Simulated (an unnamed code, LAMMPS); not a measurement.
# Amorphous Cd12Hg24S36 (72 atoms): geometry optimisation, part 2 of 2

Wanted: the relaxed structure of amorphous Cd12Hg24S36 (72 atoms) and its electronic structure.

unnamed code; Kohn-Sham DFT, PBE, PAW (set soft_2), plane waves.

The cell: 12 Cd, 24 Hg and 36 S. The quench rate of 100 K/ps far exceeds what a furnace or splat quench reaches. The starting topology of bonds comes from the classical model. Sampling is at Γ alone, for a cell whose shortest periodic width is 12 Å. Spin–orbit coupling is left out.

So far. Step 4 (Cell and atoms relaxed): The relaxation changed the energy by -266 meV/atom, and atoms moved by 1.3 Å r.m.s., 3.0 Å at most.

**6. Single point at the relaxed geometry (continued)**

States in the cell by windows of 1 eV, zero at the Fermi level; the larger projections on atomic orbitals stand beside the total:

| from (eV) | to (eV) | total | Hg d | S p | Cd d | Hg s |
| --- | --- | --- | --- | --- | --- | --- |
| -10 | -9 | 0.0 | 0.0 | 0.0 | 0.0 | 0.0 |
| -9 | -8 | 99.0 | 5.2 | 4.0 | 88.5 | 0.4 |
| -8 | -7 | 95.9 | 60.4 | 7.0 | 24.7 | 0.8 |
| -7 | -6 | 147.9 | 138.6 | 4.6 | 1.6 | 0.8 |
| -6 | -5 | 23.6 | 16.9 | 3.6 | 0.3 | 1.9 |
| -5 | -4 | 44.6 | 5.4 | 20.8 | 0.6 | 12.7 |
| -4 | -3 | 34.4 | 2.1 | 23.0 | 0.5 | 4.6 |
| -3 | -2 | 51.1 | 2.0 | 43.6 | 0.7 | 1.3 |
| -2 | -1 | 62.4 | 2.8 | 54.7 | 0.9 | 1.0 |
| -1 | 0 | 17.0 | 0.7 | 14.4 | 0.2 | 0.9 |
| 0 | 1 | 2.0 | 0.1 | 0.7 | 0.0 | 0.6 |
| 1 | 2 | 23.5 | 0.6 | 8.9 | 0.0 | 7.3 |
| 2 | 3 | 40.7 | 0.7 | 14.2 | 0.1 | 8.4 |
| 3 | 4 | 36.3 | 0.2 | 5.8 | 0.0 | 1.8 |
| 4 | 5 | 39.0 | 0.1 | 2.5 | 0.0 | 0.7 |

The curve was stored every 0.10 eV, coarse against its broadening of 0.08 eV, so these counts are rough.

Between -26 and -10 eV lie 72 more states.

The stored curve holds about 648 of the 936 electrons; the rest, give or take the few that broadening carries across the Fermi level, lie in deeper levels below its range.

The levels nearest the highest filled one (over half full), pooled over k-points and spins:

| level less the highest filled one (eV) | occupation |
| --- | --- |
| -0.347 | 2 |
| -0.221 | 2 |
| -0.171 | 2 |
| -0.0891 | 2 |
| -0.0242 | 2 |
| 0 | 2 |
| 1.16 | 0 |
| 1.85 | 0 |
| 1.94 | 0 |
| 2.04 | 0 |
| 2.11 | 0 |
| 2.13 | 0 |

Electrostatic potential energy in the ab plane at fractional z = 0.066, with atoms of Cd and Hg and S within 0.2 Å of it. With pseudopotentials it is smooth inside the atoms' cores, unlike the true potential.

Ten even steps from '0' (-31 eV) to '9' (11 eV), each cell a mean:
```
5789999996100279999999999999961010588644
7899999998655799999999999999985236898766
9999998888899999999999999999999899999888
9999985336899999999999999999999999999999
9999863015899999999999999999999999999999
9999975457889999999999999999999999999999
9999998886446899999999999999998889999999
9999999971002799999999999999875578999999
9999999961004899999999999999875679999999
9999999987668888889999999999988899999999
7889999999999877789988999999999999999998
2368999999999888887422689999999999999974
0268999999999999983010389999999998777861
5688767899999999984001699999999862002675
9874223589999999998768999999999720000588
9852112589999999999999999999999720002799
9853224799999999999999999999999874457999
9986668999998999999864468999999999999999
9999999999877789997300016999999999999999
9999999998755689986000016999999999999999
9999999998766889997300158999999999999999
9999999999888899999877889999999999999999
8899999998632479999999999999998656899988
6789999997101069999999999999983000588755
```
Columns run along a (14.1 Å; values clipped at the 3rd and 97th percentile), rows up along b (12.2 Å). Atoms in or near the plane, at fractional coordinates: Cd at (0.12, 0.34), Hg at (0.86, 0.38), Hg at (0.53, 0.19), S at (0.80, 0.99), S at (0.29, 0.00), S at (0.51, 0.46).

Valence density in the ab plane at fractional z = 0.066, with atoms of Cd and Hg and S within 0.2 Å of it. It is the smooth field of the valence electrons, not physical close to the nuclei.

Ten steps, logarithmic in the rise over the least value, from '0' (0 e/Å³) to '9' (20 e/Å³), each cell a mean:
```
3200000013333321000000000000123333322345
2100000012333210000000000000123333211233
0000001222111000000000000000111211000011
0000023443110000000000000000000000000000
0000135653210000000000000000000000000000
0000123432221100000000000000000000000000
0000011223333210000000000000112211000000
0000000123333210000000000000123321000000
0000000123343211000000000001233321000000
1100000112332111110000000000122210000000
2221000001111122211222110000000000000012
3331000000000111122333321000000000001123
4332100000000000123323321000000012222233
3322232100000000123333310000000135765333
1225786310000000012332100000001258986321
0147997410000000000111000000011257875210
0136885210000000000001100000111124432100
0012321000011100000234431000110011100000
0000000001122210002578752100000000000000
0000000001233210013689862100000000000000
0000000001233210012567631000000000000000
0000000001222210001222210000000111000000
1000000002333321000000000000012333210011
3100000012332431000000000000123333321234
```
Columns run along a (14.1 Å), rows up along b (12.2 Å). Atoms in or near the plane, at fractional coordinates: Cd at (0.12, 0.34), Hg at (0.86, 0.38), Hg at (0.53, 0.19), S at (0.80, 0.99), S at (0.29, 0.00), S at (0.51, 0.46).

Mean intrinsic-atomic-orbital charges: Cd +1.19, Hg +0.91, S -1.00 e.

A closer look about Hg17, which bears the longest force: 11 atoms, nearest first, numbered in the order of the input, with positions taken from that point.

| atom | x | y | z | distance (Å) | bonds | intrinsic-atomic-orbital charge (e) | Fx | Fy | Fz (eV/Å) |
| --- | --- | --- | --- | --- | --- | --- | --- | --- | --- |
| Hg17 | 0.00 | 0.00 | 0.00 | 0.00 | 3 | 1.00 | -0.005 | -0.080 | 0.074 |
| S38 | 1.54 | 1.93 | 0.18 | 2.48 | 2 | -1.20 | -0.004 | 0.028 | -0.026 |
| S68 | -0.15 | -1.76 | 1.83 | 2.54 | 3 | -1.08 | -0.011 | -0.022 | -0.089 |
| S72 | -1.50 | 0.04 | -2.07 | 2.56 | 2 | -1.00 | 0.027 | 0.007 | 0.015 |
| Hg13 | 0.37 | 0.93 | -3.21 | 3.37 | 2 | 0.92 | -0.018 | -0.013 | -0.001 |
| Hg15 | 0.03 | 2.77 | 2.43 | 3.69 | 1 | 0.66 | -0.027 | 0.063 | -0.060 |
| S69 | 2.81 | -1.73 | -1.88 | 3.79 | 3 | -1.10 | 0.006 | 0.018 | 0.016 |
| Hg16 | 1.94 | -2.82 | 2.02 | 3.97 | 2 | 0.93 | -0.007 | 0.003 | 0.002 |
| Hg36 | 0.44 | 0.68 | 3.97 | 4.05 | 1 | 0.64 | 0.007 | -0.052 | 0.079 |
| Hg28 | -3.12 | 2.30 | -1.44 | 4.13 | 3 | 1.00 | 0.001 | 0.003 | -0.003 |
| Cd10 | 1.28 | 3.66 | -1.64 | 4.21 | 4 | 1.19 | -0.001 | -0.018 | -0.006 |

The column of bonds counts only the pairs S-S within 2.37 Å, S-Hg within 2.77 Å, S-Cd within 3.23 Å; other neighbours, such as metal atoms beside each other in a compound, aren't counted, and periodic images can show an atom twice.

**7. Summary of results**

| Quantity | Value |
| --- | --- |
| energy change in the relaxation | -266.1 meV/atom |
| r.m.s. displacement | 1.265 Å |
| largest displacement | 2.965 Å |
| free energy per atom | -6431.4505 eV/atom |
| pressure | -0.01624 GPa |
| r.m.s. force component | 0.01725 eV/Å |
| gap (highest filled to lowest empty level) | 1.156 eV |
| wall time of the 3 DFT runs | 59 min |

What this shows: Relaxation lowers the energy by 266 meV/atom and moves atoms by 1.3 Å r.m.s.; the r.m.s. force component goes from 0.43 to 0.017 eV/Å, the pressure goes from -0.43 to -0.016 GPa. Displacements are taken in the final cell, so they leave out its strain. The relaxation stopped at its limit, so this isn't yet a minimum. The cell grew by 15.4 % in volume. From the first step to the last the energy fell by 19.157 eV, across changes of basis, and the largest move was 2.97 Å (S47). The relaxation was not finished: the largest force component stood at 0.089 eV/Å. The S-Cd bonds go from 2.599 Å (spread 0.104) to 2.608 Å (spread 0.106). The highest filled and lowest empty levels differ by 1.16 eV (at Γ alone); a semilocal functional tends to put such gaps too low. In a disordered cell it changes from sample to sample, and tail or defect levels can set it.

**Limits.** The network of bonds at the start is that of the classical potential that made the cell; in DFT atoms moved by 1.3 Å r.m.s. The cell edges changed by +14, -1 and +4 % with the Γ point alone; in so small a cell a change of shape can follow the discrete levels, so shape, energy gain and any gap at the end may be artefacts of the sampling.

Measured cost of this study's runs, whether or not they are used above (CdHg2S3, 72 atoms), on shared hosts:

| program | run | level | k-mesh | cutoff | hardware | runs | wall time |
| --- | --- | --- | --- | --- | --- | --- | --- |
| unnamed code | SCF and DOS | PBE | 1×1×1 | 420 eV | 4 threads of Arm Neoverse V1 | 2 | 56 to 59 s each |

[Logs are printed without paths, hosts, clocks, repeated set-up lines and the standing remarks that a program may print on its own settings, such as how far it seeks lower states.]

[Hosts, paths, dates, database ids (printed as entryN), source tags and the programs' standing remarks are cut or masked in the printed files.]
